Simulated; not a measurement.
# 1T-SnS2 bilayer (AB) in a perpendicular field

What dipole does a perpendicular field induce in the 1T-SnS2 bilayer (AB), and does the gap follow? A positive field points along +c.

Method: plane-wave DFT, PBE-D3(BJ), built-in PAW (set soft_1); PAW set soft_1, in the first sound run; inputs show where later runs differ.

### 1. Set-up

The cell holds 6 atoms: 4 S and 2 Sn. Its edges and angles: a = 3.700 Å, b = 3.700 Å, c = 44.230 Å, α = 90.0°, β = 90.0°, γ = 120.0°. Regions: layer 1: 1T-SnS2, 3 atoms (2 S and 1 Sn); layer 2: 1T-SnS2, 3 atoms (2 S and 1 Sn). Vacuum lies along c.

### 2. Relaxation

The starting cell is a guess, so the in-plane lattice and the atoms are relaxed first, with the slab cut off from its images along the normal.

Contents of input.yaml:

```yaml
crystal:
  lattice:
    - [3.7, 0.0, 0.0]
    - [-1.85, 3.204293994, 0.0]
    - [0.0, 0.0, 44.2303336865]
  atoms:
    - { symbol: S, position: [0.6666666667, 0.3333333333, 0.4250476637] }
    - { symbol: Sn, position: [0.0, 0.0, 0.4455671432] }
    - { symbol: S, position: [0.3333333333, 0.6666666667, 0.4660866225] }
    - { symbol: S, position: [0.0, 0.0, 0.5339133775] }
    - { symbol: Sn, position: [0.3333333333, 0.6666666667, 0.5544328568] }
    - { symbol: S, position: [0.6666666667, 0.3333333333, 0.5749523363] }
  periodic: [true, true, false]
kpoints:
  mp_grid: { grid: [12, 12, 1] }
hamiltonian:
  xc: pbe
  dispersion: d3bj
  pseudopotentials: { kind: paw, paw: { folder: soft_1 } }
scf:
  occupations: { method: fermi_dirac, width: 0.05 }
  convergence: { dr2_threshold: 1.0e-09 }
relax:
  f_tol: 0.004
  max_steps: 90
  cell: {}
output:
  write_potential: true
  write_density: true
  volumetric_format: npy
```

On the command line:

```sh
$ dft run input.yaml --threads 4 --pin off --max-ram 6144MiB --backend cpu --events-out ev --progress --plain --runs-dir out
```

Numbers of over 12 decimals in the logs are rounded to 6 here.

Output:

```text
Warning: relax.cell: scf.convergence.dr2_threshold = 1e-9 eV is looser than the 2.16944839217e-10 eV advised for a relaxation that steers and ends on the stress (1e-10 eV for each atom of the cell: 6, times the square of relax.cell.stress_2d_tol = 0.05 N/m over 16.6 Å (the atoms' height at the walk's start and 5 Å past either face), 3.007e-2 GPa, over a crystal's default 0.05). What an SCF threshold leaves in a stress goes as its square root, and in the free energy as the threshold itself, and one threshold admits the most on a small cell: [figures from the program's tests cut] Set scf.convergence.dr2_threshold to 2.16944839217e-10 eV or tighter. [rest of the remark cut]
Engine: dft, aarch64-unknown-linux-gnu
Pseudopotentials: kind: paw
Pseudopotential: S, paw, valence charge 6, recommended cutoff 420 eV (normal), soft_1/S.paw
Pseudopotential: Sn, paw, valence charge 14, recommended cutoff 420 eV (normal), soft_1/Sn.paw
Functional definition: PBE
  parameter kappa = 0.804
  parameter beta = 0.066725
  exchange = pbe_x(kappa = kappa, mu = beta*pi^2/3)
  correlation = pbe_c(beta = beta)
Crystal: 6 atoms, lattice volume = 524.390 Å³
Basis set: ecut = 420 eV, 10287 PW (Γ), exchange–correlation on 50×50×600 points (8 copies of the dense FFT grid, shifted against one another)
Bands: 32, of which v1, the nominal top of the filled ones, is band 26 counted from 1 (25 counted from 0)
Symmetry: 12 space group operations
Space group: P-3m1 (ITA 164), of the structure as read, at distance tolerance 8.1e-5 Å
k-points: 19 of 144
Non-local potential: S, projectors of the file, l = 0: 2, l = 1: 2, l = 2: 1
Non-local potential: Sn, projectors of the file, l = 0: 2, l = 1: 2, l = 2: 2, l = 3: 1
PAW form: soft (Blöchl's): semilocal exchange-correlation on the pseudo side does not see the compensation charge
PAW one-centre angular grid: S, 110 points (default); XC on 64 Gauss nodes
PAW one-centre angular grid: Sn, 590 points (default); XC on 64 Gauss nodes
Initial density: superposition of atomic densities (neutral atoms: chi_scale 0, normalization atom)
Initial wavefunctions: pseudopotential atomic-orbital guess
Functional: x = pbe(κ = 0.804, μ = 0.219515), c = pbe(β = 0.066725)
SCF iter   1: F=—  HF=-15655.322351 eV  |F-HF|=—  |Δ(HF+E_count)|=         —  Δρ=2.66e-2  dr2=4.90e0  ethr=3.10e-3  ⟨swp⟩=24.3  Hψ=6351  notcnv=0
preconditioner: auto → Resta (q_TF=auto, 1.856 Å⁻¹)  ε∞=1.5  [insulator: Δε(μ)=2.245 eV  Ē_g=16.295 eV  σ=0.050 eV  W_gap=1.00  n_scr=26 (ndim 8)  ℏωp=11.7 eV  f_vac=0.759  D(μ)=0.00/eV (n_scr^D=0)  ε∞_Penn≈1.5  vacuum switching on, ρ_ref=1.9e-2 e/Å³]
SCF iter   2: F=—  HF=-15653.715789 eV  |F-HF|=—  |Δ(HF+E_count)|=    1.61e0  Δρ=9.35e-3  dr2=2.62e-1  ethr=3.10e-3  ⟨swp⟩=4.6  Hψ=1739  notcnv=0  defer=34
SCF iter   3: F=—  HF=-15653.715219 eV  |F-HF|=—  |Δ(HF+E_count)|=   5.70e-4  Δρ=3.69e-3  dr2=4.24e-2  ethr=5.04e-4  ⟨swp⟩=3.8  Hψ=1328  notcnv=0  defer=34
SCF iter   4: F=—  HF=-15653.733819 eV  |F-HF|=—  |Δ(HF+E_count)|=   1.86e-2  Δρ=1.61e-3  dr2=1.07e-1  ethr=8.14e-5  ⟨swp⟩=4.6  Hψ=1645  notcnv=0  defer=34  recentre
SCF iter   5: F=—  HF=-15653.716322 eV  |F-HF|=—  |Δ(HF+E_count)|=   1.75e-2  Δρ=3.43e-4  dr2=4.83e-4  ethr=8.14e-5  ⟨swp⟩=4.9  Hψ=1530  notcnv=0  defer=34
SCF iter   6: F=—  HF=-15653.716124 eV  |F-HF|=—  |Δ(HF+E_count)|=   1.98e-4  Δρ=9.09e-5  dr2=3.88e-5  ethr=9.28e-7  ⟨swp⟩=4.1  Hψ=1706  notcnv=0  defer=34
SCF iter   7: F=—  HF=-15653.716133 eV  |F-HF|=—  |Δ(HF+E_count)|=   9.07e-6  Δρ=3.66e-5  dr2=8.29e-6  ethr=7.46e-8  ⟨swp⟩=3.3  Hψ=1173  notcnv=0  defer=34
SCF iter   8: F=—  HF=-15653.716136 eV  |F-HF|=—  |Δ(HF+E_count)|=   2.86e-6  Δρ=2.67e-5  dr2=3.75e-6  ethr=1.59e-8  ⟨swp⟩=3.5  Hψ=1255  notcnv=0  defer=34
SCF iter   9: F=—  HF=-15653.716110 eV  |F-HF|=—  |Δ(HF+E_count)|=   2.67e-5  Δρ=5.33e-6  dr2=1.34e-7  ethr=7.21e-9  ⟨swp⟩=2.6  Hψ=1211  notcnv=0  defer=34
SCF iter  10: F=-15653.716109 eV  HF=-15653.716109 eV  |F-HF|=4.31e-10  |Δ(HF+E_count)|=   8.70e-8  Δρ=4.33e-7  dr2=8.41e-10  ethr=1.92e-12  ⟨swp⟩=14.3  Hψ=7494  notcnv=0
SCF 1 converged in 10 iterations: F = -15653.716109 eV  dr2 = 8.41e-10
  greatest PAW one-centre occupation: 0.994 electrons in one spin orbital (limit 2), on the Sn atom at site 4 (counted from 0), in its partial waves of l = 2
relax step   1: F+E_penalty+E_count = -15653.71610948 eV  Δ(F+E_penalty+E_count) = +0.000e0 eV  max|allowed force component| = 6.112e0 eV/Å  Δτ_max = 0.0000 Å  P = +49.224 N/m  Ω = 524.390 Å³  fix = [c, alpha, beta]  reactions: c +0.000 N/m  (10 SCF iters, accepted)
Crystal: 6 atoms, lattice volume = 542.785 Å³
Basis set: ecut = 420 eV, 10659 PW (Γ), exchange–correlation on 50×50×600 points (8 copies of the dense FFT grid, shifted against one another)
Initial density: handed on by an earlier stage of this run
Initial wavefunctions: those handed on with the density
iter 1 solved again at ethr=6.30e-4 eV; its pass at ethr=3.10e-3 eV (dr2=3.28e-1 eV) is discarded
SCF iter   1: F=—  HF=-15658.256346 eV  |F-HF|=—  |Δ(HF+E_count)|=         —  Δρ=6.30e-3  dr2=3.29e-1  ethr=6.30e-4  ⟨swp⟩=2.3  Hψ=5592  notcnv=0
preconditioner: auto → Resta (q_TF=auto, 1.846 Å⁻¹)  ε∞=1.5  [insulator: Δε(μ)=1.303 eV  Ē_g=15.975 eV  σ=0.050 eV  W_gap=1.00  n_scr=24 (ndim 8)  ℏωp=11.5 eV  f_vac=0.757  D(μ)=0.00/eV (n_scr^D=0)  ε∞_Penn≈1.5  vacuum switching on, ρ_ref=1.9e-2 e/Å³]
SCF iter   2: F=—  HF=-15658.179873 eV  |F-HF|=—  |Δ(HF+E_count)|=   7.65e-2  Δρ=2.71e-3  dr2=2.82e-2  ethr=6.30e-4  ⟨swp⟩=4.5  Hψ=1203  notcnv=0  defer=1
SCF iter   3: F=—  HF=-15658.184151 eV  |F-HF|=—  |Δ(HF+E_count)|=   4.28e-3  Δρ=1.54e-3  dr2=2.30e-2  ethr=5.43e-5  ⟨swp⟩=4.7  Hψ=1599  notcnv=0  defer=7
SCF iter   4: F=—  HF=-15658.182118 eV  |F-HF|=—  |Δ(HF+E_count)|=   2.03e-3  Δρ=9.09e-4  dr2=5.77e-3  ethr=4.42e-5  ⟨swp⟩=3.7  Hψ=1064  notcnv=0  defer=10
SCF iter   5: F=—  HF=-15658.181816 eV  |F-HF|=—  |Δ(HF+E_count)|=   3.02e-4  Δρ=3.32e-4  dr2=8.05e-4  ethr=1.11e-5  ⟨swp⟩=2.7  Hψ=894  notcnv=0  defer=13
SCF iter   6: F=—  HF=-15658.181766 eV  |F-HF|=—  |Δ(HF+E_count)|=   4.99e-5  Δρ=8.60e-5  dr2=6.80e-5  ethr=1.55e-6  ⟨swp⟩=3.2  Hψ=1021  notcnv=0  defer=12
SCF iter   7: F=—  HF=-15658.181831 eV  |F-HF|=—  |Δ(HF+E_count)|=   6.50e-5  Δρ=1.40e-5  dr2=1.65e-6  ethr=1.31e-7  ⟨swp⟩=3.6  Hψ=1315  notcnv=0  defer=12
SCF iter   8: F=—  HF=-15658.181806 eV  |F-HF|=—  |Δ(HF+E_count)|=   2.49e-5  Δρ=3.68e-6  dr2=8.26e-8  ethr=3.18e-9  ⟨swp⟩=3.6  Hψ=1548  notcnv=0  defer=12
SCF iter   9: F=—  HF=-15658.181806 eV  |F-HF|=—  |Δ(HF+E_count)|=   9.92e-9  Δρ=8.67e-7  dr2=7.48e-9  ethr=1.59e-10  ⟨swp⟩=3.1  Hψ=1296  notcnv=0  defer=11
[...]
greatest PAW one-centre occupation: 0.993 electrons in one spin orbital (limit 2), on the Sn atom at site 4 (counted from 0), in its partial waves of l = 2
relax step   3: F+E_penalty+E_count = -15659.82109062 eV  Δ(F+E_penalty+E_count) = -1.639e0 eV  max|allowed force component| = 1.709e0 eV/Å  Δτ_max = 0.1945 Å  P = +5.035 N/m  Ω = 543.068 Å³  energy of the carried Pulay correction = -5.800e-4 eV  fix = [c, alpha, beta]  reactions: c +0.000 N/m  (11 SCF iters, accepted)
[...]
relax step   4: F+E_penalty+E_count = -15660.33961906 eV  Δ(F+E_penalty+E_count) = -5.185e-1 eV  max|allowed force component| = 6.479e-1 eV/Å  Δτ_max = 0.1944 Å  P = +0.090 N/m  Ω = 539.205 Å³  energy of the carried Pulay correction = -4.617e-4 eV  fix = [c, alpha, beta]  reactions: c +0.000 N/m  (9 SCF iters, accepted)
[...]
relax step   5: F+E_penalty+E_count = -15660.57160086 eV  Δ(F+E_penalty+E_count) = -2.320e-1 eV  max|allowed force component| = 2.947e-1 eV/Å  Δτ_max = 0.2000 Å  P = -1.076 N/m  Ω = 532.171 Å³  energy of the carried Pulay correction = -2.441e-4 eV  fix = [c, alpha, beta]  reactions: c -0.000 N/m  (10 SCF iters, accepted)
[...]
relax step   6: F+E_penalty+E_count = -15660.66786467 eV  Δ(F+E_penalty+E_count) = -9.626e-2 eV  max|allowed force component| = 2.213e-1 eV/Å  Δτ_max = 0.1949 Å  P = -0.623 N/m  Ω = 518.853 Å³  energy of the carried Pulay correction = +1.759e-4 eV  fix = [c, alpha, beta]  reactions: c -0.000 N/m  (9 SCF iters, accepted)
[...]
relax step   7: F+E_penalty+E_count = -15660.69110296 eV  Δ(F+E_penalty+E_count) = -2.324e-2 eV  max|allowed force component| = 1.443e-1 eV/Å  Δτ_max = 0.1797 Å  P = -0.086 N/m  Ω = 517.463 Å³  energy of the carried Pulay correction = +2.204e-4 eV  fix = [c, alpha, beta]  reactions: c -0.000 N/m  (10 SCF iters, accepted)
[...]
relax step   8: F+E_penalty+E_count = -15660.69455836 eV  Δ(F+E_penalty+E_count) = -3.455e-3 eV  max|allowed force component| = 7.859e-3 eV/Å  Δτ_max = 0.0184 Å  P = +0.069 N/m  Ω = 514.469 Å³  energy of the carried Pulay correction = +3.166e-4 eV  fix = [c, alpha, beta]  reactions: c +0.000 N/m  (9 SCF iters, accepted)
[...]
relax step   9: F+E_penalty+E_count = -15660.69456814 eV  Δ(F+E_penalty+E_count) = -9.784e-6 eV  max|allowed force component| = 9.825e-4 eV/Å  Δτ_max = 0.0017 Å  P = -0.004 N/m  Ω = 514.845 Å³  energy of the carried Pulay correction = +3.044e-4 eV  fix = [c, alpha, beta]  reactions: c -0.000 N/m  (7 SCF iters, accepted)
Initial wavefunctions: pseudopotential atomic-orbital guess (no wavefunctions were taken with the density)
iter 1 solved again at ethr=1.85e-6 eV; its pass at ethr=3.10e-3 eV (dr2=9.64e-4 eV) is discarded
SCF iter   1: F=—  HF=-15660.694346 eV  |F-HF|=—  |Δ(HF+E_count)|=         —  Δρ=7.34e-6  dr2=2.96e-7  ethr=1.85e-6  ⟨swp⟩=4.8  Hψ=7553  notcnv=0
eigensolver tolerance schedule: the retry pair's looser diagonalisation over-reported the residual by 3252.25 of it (diagonalisation noise at an unbounded share of the residual, at the tolerance the schedule requests for it); recorded, not acted on — ethr = c·dr2/N_el stays at c = 1.0e-1
SCF iter   2: F=—  HF=-15660.694379 eV  |F-HF|=—  |Δ(HF+E_count)|=   3.34e-5  Δρ=5.74e-6  dr2=3.95e-7  ethr=5.70e-10  ⟨swp⟩=5.9  Hψ=2356  notcnv=0
SCF iter   3: F=—  HF=-15660.694379 eV  |F-HF|=—  |Δ(HF+E_count)|=   8.35e-8  Δρ=3.21e-6  dr2=6.12e-8  ethr=5.70e-10  ⟨swp⟩=2.1  Hψ=793  notcnv=0
SCF iter   4: F=—  HF=-15660.694379 eV  |F-HF|=—  |Δ(HF+E_count)|=   6.47e-9  Δρ=1.24e-6  dr2=2.06e-8  ethr=1.18e-10  ⟨swp⟩=3.1  Hψ=1346  notcnv=0
SCF iter   5: F=—  HF=-15660.694379 eV  |F-HF|=—  |Δ(HF+E_count)|=   1.06e-9  Δρ=9.37e-7  dr2=2.20e-8  ethr=3.96e-11  ⟨swp⟩=2.9  Hψ=978  notcnv=0
SCF iter   6: F=—  HF=-15660.694379 eV  |F-HF|=—  |Δ(HF+E_count)|=   2.83e-9  Δρ=5.30e-7  dr2=2.85e-9  ethr=3.96e-11  ⟨swp⟩=2.2  Hψ=740  notcnv=0
SCF iter   7: F=-15660.694379 eV  HF=-15660.694379 eV  |F-HF|=5.49e-10  |Δ(HF+E_count)|=  3.31e-10  Δρ=1.92e-7  dr2=4.88e-10  ethr=1.92e-12  ⟨swp⟩=14.6  Hψ=6039  notcnv=0
SCF 10 converged in 7 iterations: F = -15660.694379 eV  dr2 = 4.88e-10
relax step  10: F+E_penalty+E_count = -15660.69437890 eV  Δ(F+E_penalty+E_count) = +1.892e-4 eV  max|allowed force component| = 9.835e-4 eV/Å  Δτ_max = 0.0000 Å  P = -0.013 N/m  Ω = 514.845 Å³  fix = [c, alpha, beta]  reactions: c -0.000 N/m  stress off target by 1.34e-2 N/m on what of the cell is left free  SCF on the basis re-selected at this cell (its energy is not comparable with the rows above)  (7 SCF iters)
basis re-selected at this cell: Δ(F+E_penalty+E_count) = +1.892e-4 eV, ΔP = -0.009 N/m vs the last step (what re-selecting the basis moved, of the pressure what is left beyond the Pulay correction that the steps carried, after the strain that the cell walked since its last selection, with what the two solves' SCF thresholds leave and, on support functions, any second-order correction that the steps lacked; it is no m [...]
SCF converged after 7 iterations
Free energy (F): -15660.694379 eV
Harris-Foulkes:  -15660.694379 eV  (|F-HF|=5.49e-10)
Internal energy: -15660.694379 eV  (E = F + TS)
E sigma→0 (E₀):  -15660.694379 eV
Entropy (-TS):   -0.000000 eV (-0.000 meV/atom)
Fermi energy:    -6.022581 eV
--- Per-component energies (eV) ---
  E_band       = -918.582629
  E_kinetic    = 757.771122
  E_local      = -158850.043976  (includes V_loc(G=0)·N_el)
  E_nonlocal   = 428.737277
  E_hartree    = 78962.974895
  E_xc         = -604.533592
  E_vxc        = -487.990773  (∫ρ·V_xc dr)
  E_paw        = -11178.248296  (= ΣΔE_a)
  E_vpaw       = -693.002222  (= ΣTr[D̂ρ^β])
  E_aug_tail   = 0.000585  (compensation charges beyond the density's cutoff)
  E_ewald      = 74824.292801
  E_disp       = -1.645195  (pairwise vdW)
  E_smearing   = -0.000000  (= −TS)
  E_closure    = 0.000000  (closes the sum)
  Σ components = -15660.694379   (vs F -15660.694379, Δ=0.00e0)
--- Forces (eV/Å), atoms counted from 1 ---
  atom   1  S     -0.00000000    -0.00000000     0.00098352
  atom   2  Sn    -0.00000000    -0.00000000    -0.00024579
  atom   3  S     -0.00000000     0.00000000    -0.00009496
  atom   4  S     -0.00000000    -0.00000000     0.00009496
  atom   5  Sn    -0.00000000     0.00000000     0.00024579
  atom   6  S      0.00000000     0.00000000    -0.00098352
  max |Σ_I F_I| component: 3.93e-17 eV/Å
--- 2D stress c σ (N/m, compression-positive) ---
       -0.013388      -0.000000       0.000000
       -0.000000      -0.013388       0.000000
        0.000000       0.000000      -0.000000
  P = ½ c Tr σ = -0.0134 N/m
--- Band table (eV; the first three rows and the last of 19) ---
  k-point 0: bands = [... 22 lower, -6.9095, -6.9095, -6.8515, -6.8515, -4.5451, -3.9242, -2.9758, -2.8841, ... 2 higher]
  k-point 1: bands = [... 22 lower, -7.1752, -7.0184, -6.8496, -6.7754, -4.1870, -3.7628, -2.5825, -2.4818, ... 2 higher]
  k-point 2: bands = [... 22 lower, -7.7116, -7.0069, -6.8458, -6.7443, -3.8621, -3.7841, -2.1805, -1.9130, ... 2 higher]
  k-point 18: bands = [... 22 lower, -7.5488, -7.4702, -7.4702, -7.3161, -4.0822, -4.0822, -1.1014, -0.6718, ... 2 higher]
  the weakly bound empty levels are not read free of the cell's end (no_gap_told)
--- Relaxed structure (9 steps of the walk, 9 accepted, 1 SCFs on fresh bases) ---
  F+E_penalty+E_count = -15660.69437890 eV   max|allowed force component| = 9.835e-4 eV/Å   (the final SCF, on the basis selected at the relaxed cell)
  cell:  # Å, volume = 514.8454 Å³
    - [3.666173, 0.0, 0]
    - [-1.833087, 3.174999, 0]
    - [0, 0, 44.2303336865]
  atoms:
    - { symbol: S, position: [0.666667, 0.333333, 0.399324] }
    - { symbol: Sn, position: [-1.1264124765566125e-17, 0, 0.432836] }
    - { symbol: S, position: [0.333333, 0.666667, 0.466286] }
    - { symbol: S, position: [-1.7671136160917973e-19, 0, 0.533714] }
    - { symbol: Sn, position: [0.333333, 0.666667, 0.567164] }
    - { symbol: S, position: [0.666667, 0.333333, 0.600676] }
```

The job ended after 68 s (4 threads of Arm Neoverse V1, shared host; peak memory 0.99 GiB).

The steps of the relaxation:

```csv
step,energy less that of the first step (eV),largest force component (eV/Å),volume (Å³)
1,0.0000,6.1119,524.39
2,-4.4657,3.4316,542.78
3,-6.1050,1.7090,543.07
4,-6.6235,0.6479,539.21
5,-6.8555,0.2947,532.17
6,-6.9518,0.2213,518.85
7,-6.9750,0.1443,517.46
8,-6.9784,0.0079,514.47
9,-6.9785,0.0010,514.85
10*,-6.9783,0.0010,514.85
```

Relaxation steps marked * repeat the geometry before them on a plane-wave basis chosen anew for their cell, so energy and pressure can jump there.

The run keeps the 12 symmetry operations that it works with, so distortions that break them were not tested.

| cell as run | before | after | change |
| --- | --- | --- | --- |
| a (Å) | 3.700 | 3.666 | -0.9 % |
| b (Å) | 3.700 | 3.666 | -0.9 % |

The atoms that moved most (Å, along periodic axes as changes of fractional coordinates times the final cell, across vacuum about the mean position):

```
atom     dx     dy      dz  length
  S6  0.000  0.000   1.138   1.138
  S1  0.000  0.000  -1.138   1.138
 Sn2  0.000  0.000  -0.563   0.563
 Sn5  0.000  0.000   0.563   0.563
  S4  0.000  0.000  -0.009   0.009
  S3  0.000  0.000   0.009   0.009
```

Final coordinates:

```cif
data_structure
_symmetry_space_group_name_H-M 'P 1'
_symmetry_Int_Tables_number 1
_cell_length_a 3.6662
_cell_length_b 3.6662
_cell_length_c 44.2303
_cell_angle_alpha 90.000
_cell_angle_beta 90.000
_cell_angle_gamma 120.000
_cell_volume 514.85
loop_
_atom_site_label
_atom_site_type_symbol
_atom_site_fract_x
_atom_site_fract_y
_atom_site_fract_z
_atom_site_occupancy
S1 S 0.66667 0.33333 0.39932 1
Sn2 Sn 0.00000 0.00000 0.43284 1
S3 S 0.33333 0.66667 0.46629 1
S4 S 0.00000 0.00000 0.53371 1
Sn5 Sn 0.33333 0.66667 0.56716 1
S6 S 0.66667 0.33333 0.60068 1
```

The lattice constant a goes from 3.700 to 3.666 Å.

[end of part 1 of 4]

[Logs are printed without paths, hosts, clocks, repeated set-up lines and the standing remarks that a program may print on its own settings, such as how far it seeks lower states.]

[Hosts, paths, dates, database ids (printed as entryN), source tags and the programs' standing remarks are cut or masked in the printed files.]

[Maps of the electrostatic potential energy from the program leave out the sawtooth potential of an applied field or a dipole correction, so their vacuum need not be flat; planar profiles and work functions include it.]
